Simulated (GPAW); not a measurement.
# Work function of CO/Ru(0001) at several levels, part 2 of 2

How far do functional and basis move the work function of CO/Ru(0001)?

GPAW 26.7.0; GPAW, PAW setups; slab in vacuum, relaxation (the session's first sound run).

So far, upper work function (eV): step 2 (relaxing the atoms, PBE, GPAW) 7.39; step 4 (self-consistent run: xc = "LDA") 7.77; step 5 (self-consistent run: xc = "vdW-DF2", GPAW, PAW setups, GPAW) 7.91; step 6 (self-consistent run: xc = "revPBE") 7.25; step 7 (self-consistent run: xc = "RPBE") 7.24.

## Step 8: OptPBE vdW: xc = "optPBE-vdW"

The same geometry under optPBE-vdW, to see how far the functional moves the levels against the vacuum (the van der Waals functionals take revPBE setups).

Input file run.py:

```python
import json
import numpy as np
from ase import Atoms
from gpaw import GPAW, PW

slab = Atoms(
    ['Ru', 'Ru', 'Ru', 'Ru', 'C', 'O'],
    positions=[
        [2.70000, 1.55885, 7.00000],
        [0.00000, 0.00000, 9.13840],
        [2.70000, 1.56624, 11.25471],
        [0.00000, 0.04959, 13.47784],
        [1.35000, 0.02100, 15.04997],
        [1.35000, -0.00125, 16.21841]],
    cell=[[2.7, 0.0, 0.0], [1.35, 2.33827, 0.0], [0.0, 0.0, 23.33756]],
    pbc=[True, True, False])

slab.calc = GPAW(mode=PW(500), xc='optPBE-vdW', kpts={'size': (13, 13, 1), 'gamma': True},
                 occupations={'name': 'fermi-dirac', 'width': 0.1}, nbands='160%',
                 convergence={'density': 1e-05}, maxiter=200,
                 poissonsolver={'dipolelayer': 'xy'},
                 symmetry={'tolerance': 1e-3}, txt='slab.txt')
result = {}
energy = slab.get_potential_energy()
fermi = slab.calc.get_fermi_level()
v = slab.calc.get_electrostatic_potential().mean((0, 1)) - fermi
n = slab.calc.get_pseudo_density().mean((0, 1))
L = slab.cell[2, 2]
z = np.arange(len(v)) * L / len(v)
low, high = slab.positions[:, 2].min(), slab.positions[:, 2].max()
below, above = np.interp([low - 4.8, high + 4.8], z, v)
slopes = [np.interp(x, z, np.gradient(v, z)) for x in (low - 4.8, high + 4.8)]
eps = np.array([[slab.calc.get_eigenvalues(k, s) for k in range(len(slab.calc.get_ibz_k_points()))]
                for s in range(slab.calc.get_number_of_spins())]) - fermi
top, bottom = eps[eps < 0].max(), eps[eps > 0].min()
dipole = slab.get_dipole_moment()[2]
print(f'energy {energy:.4f} eV, Fermi level {fermi:.4f} eV, dipole {dipole:.5f} e A')
print(f'potential 4.8 A off the faces, from the Fermi level: lower {below:.4f} eV, upper {above:.4f} eV')
print(f'slope of the potential there: lower {slopes[0]:.5f}, upper {slopes[1]:.5f} eV/A')
print(f'nearest levels on the mesh: {top:.4f} and {bottom:.4f} eV')
print('magnetic moment', round(slab.get_magnetic_moment(), 3))
result.update(energy=energy, fermi=fermi, dipole=dipole, below=below, above=above, slopes=slopes, edges=[top, bottom],
              z=z.tolist(), v=v.tolist(), n=n.tolist(), positions=slab.positions.tolist(),
              forces=slab.get_forces(apply_constraint=False).tolist(), moments=slab.get_magnetic_moments().tolist())
json.dump(result, open('result.json', 'w'))
```

On the command line:

```
OMP_NUM_THREADS=1 OPENBLAS_NUM_THREADS=1 python run.py
```

What it wrote:

```text
energy -110.6990 eV, Fermi level 2.1678 eV, dipole -0.08631 e A
potential 4.8 A off the faces, from the Fermi level: lower 5.1915 eV, upper 7.6448 eV
slope of the potential there: lower -0.00275, upper 0.00016 eV/A
nearest levels on the mesh: -0.0248 and 0.0088 eV
magnetic moment 0.0
```

Run time: 7.6 min. Hardware: 1 thread of Arm Neoverse V1, shared host; peak memory 0.53 GiB.

Numbers from this step:

```
dipole along the normal                    : -0.08631 e·Å
levels nearest the Fermi level on the mesh : -0.02477, 0.008779 eV from the Fermi level
upper work function                        : 7.645 eV
lower work function                        : 5.192 eV
```

The electrostatic potential energy of an electron (without an applied field's), less the Fermi level, planar mean oscillates, so the rows of the table below give means over windows of 2.1 Å about each position, cut where the curve ends. Its maxima inside the range that stand out by 2 % of the span (Å: eV): 8.0: -1.95, 10.2: -2.31, 12.4: -1.32, 14.5: -3.85, 15.7: -1.44, 20.0: 7.65. Its minima: 7.0: -27.8, 9.1: -28.3, 11.3: -28.0, 13.4: -28.2, 15.0: -14.2, 16.2: -10.5.

Electrostatic potential energy of an electron (without an applied field's), less the Fermi level, planar mean against z; means over each step:

z (Å), electrostatic potential energy of an electron (without an applied field's), less the Fermi level, planar mean (eV) and a bar from the least value:
```
     1.05        5.3 ###########################
     3.15        5.2 ###########################
     5.25        3.1 ########################
     7.35      -13.3 #
     9.45      -13.8 
    11.55      -13.4 #
    13.65      -14.2 
    15.75       -6.2 ###########
    17.85        7.3 ##############################
    19.95        7.6 ##############################
    22.05        7.6 ##############################
```

The upper face's work function is 7.645 eV, against 7.392 eV in the first plane-wave PBE run at this geometry.

## Step 9: Real-space grid: mode = "fd"

A real-space grid is a second complete basis, so it checks the plane-wave result.

Changes to run.py since step 8:

```diff
@@ -3,3 +3,3 @@
 from ase import Atoms
-from gpaw import GPAW, PW
+from gpaw import GPAW
 
@@ -17,3 +17,3 @@
 
-slab.calc = GPAW(mode=PW(500), xc='optPBE-vdW', kpts={'size': (13, 13, 1), 'gamma': True},
+slab.calc = GPAW(mode='fd', h=0.18, xc='PBE', kpts={'size': (13, 13, 1), 'gamma': True},
                  occupations={'name': 'fermi-dirac', 'width': 0.1}, nbands='160%',
```

What it wrote:

```text
energy -52.4545 eV, Fermi level -6.2293 eV, dipole -0.08482 e A
potential 4.8 A off the faces, from the Fermi level: lower 5.0135 eV, upper 7.4448 eV
slope of the potential there: lower -0.00076, upper 0.00000 eV/A
nearest levels on the mesh: -0.0123 and 0.0058 eV
magnetic moment 0.0
```

It took 18 min on 1 thread; peak memory 1.2 GiB.

Numbers from this step:

```yaml
dipole_along_the_normal: -0.08482 e·Å
levels_nearest_the_fermi_level_on_the_mesh: -0.01228, 0.005754 eV from the Fermi level
upper_work_function: 7.445 eV
lower_work_function: 5.013 eV
```

The upper face's work function is 7.445 eV, against 7.392 eV in the first plane-wave PBE run at this geometry.

## Step 10: Atomic orbitals: mode = "lcao"

Atom-centred orbitals end a few angstrom from the surface, which tests how much the density's tail matters.

Changes to run.py since step 9:

```diff
@@ -17,4 +17,4 @@
 
-slab.calc = GPAW(mode='fd', h=0.18, xc='PBE', kpts={'size': (13, 13, 1), 'gamma': True},
-                 occupations={'name': 'fermi-dirac', 'width': 0.1}, nbands='160%',
+slab.calc = GPAW(mode='lcao', basis='dzp', h=0.18, xc='PBE', kpts={'size': (13, 13, 1), 'gamma': True},
+                 occupations={'name': 'fermi-dirac', 'width': 0.1}, nbands='120%',
                  convergence={'density': 1e-05}, maxiter=200,
```

What it wrote:

```text
energy -48.9982 eV, Fermi level -6.1694 eV, dipole -0.07919 e A
potential 4.8 A off the faces, from the Fermi level: lower 5.0342 eV, upper 7.3043 eV
slope of the potential there: lower -0.00104, upper 0.00000 eV/A
nearest levels on the mesh: -0.0170 and 0.0074 eV
magnetic moment 0.0
```

The job ended after 51 min (1 thread; peak memory 0.46 GiB).

Numbers from this step:

```
dipole along the normal                    : -0.07919 e·Å
levels nearest the Fermi level on the mesh : -0.01701, 0.007378 eV from the Fermi level
upper work function                        : 7.304 eV
lower work function                        : 5.034 eV
```

The upper face's work function is 7.304 eV, against 7.392 eV in the first plane-wave PBE run at this geometry.

## Step 11: Cost and result by level

Times are for 1 thread of Arm Neoverse V1, shared host. The series side by side:

| no. | run | upper work function (eV) | lower work function (eV) | time | memory (GiB) |
| --- | --- | --- | --- | --- | --- |
| 1 | pw | 7.392 | 5.018 | 7.3 min | 0.4 |
| 2 | LDA | 7.772 | 5.377 | 6.8 min | 0.4 |
| 3 | vdW DF2 | 7.906 | 5.336 | 8.6 min | 0.53 |
| 4 | revPBE | 7.247 | 4.875 | 7.2 min | 0.4 |
| 5 | RPBE | 7.238 | 4.850 | 7 min | 0.4 |
| 6 | optPBE vdW | 7.645 | 5.192 | 7.6 min | 0.53 |
| 7 | fd | 7.445 | 5.013 | 18 min | 1.2 |
| 8 | lcao | 7.304 | 5.034 | 51 min | 0.46 |

## Step 12: Side by side

Results and costs are gathered.

This step: comparison of work functions, dipole and cost (GPAW 26.7.0).

Ladder, by row:

| step | code | work function, upper (eV) | work function, lower (eV) | dipole (e Å) | wall time (s) | peak memory (GiB) | threads |
| --- | --- | --- | --- | --- | --- | --- | --- |
| pw | GPAW | 7.392 | 5.018 | -0.08354 | 438.7 | 0.4 | 1 |
| LDA | GPAW | 7.772 | 5.377 | -0.08427 | 408.7 | 0.4 | 1 |
| vdW-DF2 | GPAW | 7.906 | 5.336 | -0.09036 | 514.7 | 0.53 | 1 |
| revPBE | GPAW | 7.247 | 4.875 | -0.08346 | 429.6 | 0.4 | 1 |
| RPBE | GPAW | 7.238 | 4.851 | -0.08401 | 419.4 | 0.4 | 1 |
| optPBE-vdW | GPAW | 7.645 | 5.192 | -0.08631 | 455 | 0.53 | 1 |
| fd | GPAW | 7.445 | 5.013 | -0.08482 | 1095 | 1.23 | 1 |
| lcao | GPAW | 7.304 | 5.034 | -0.07919 | 3038 | 0.46 | 1 |

## Step 13: What came out

```json
{"work function, upper and lower face": "7.392 and 5.018 eV", "dipole along the normal": "-0.0835 e Å"}
```

What this shows: With plane waves and PBE the work function is 7.39 eV on the upper face and 5.02 eV on the lower. The two faces differ by 2.4 eV, the step that the slab's dipole makes (e p/(ε0 A) gives 2.4 eV), so the dipole layer is needed. Over the sound runs of the table the upper face's work function spans 7.238 (RPBE) to 7.906 eV (vdW-DF2). The cell of 6.31 Å² holds one CO, started on one chosen site; other sites and coverages weren't tried. The in-plane lattice was kept as typed, which isn't the functional's own and leaves some strain; spin-orbit coupling and temperature are left out.

[Logs are printed without paths, hosts, clocks, repeated set-up lines and the standing remarks that a program may print on its own settings, such as how far it seeks lower states.]

[Hosts, paths, dates, database ids (printed as entryN), source tags and the programs' standing remarks are cut or masked in the printed files.]
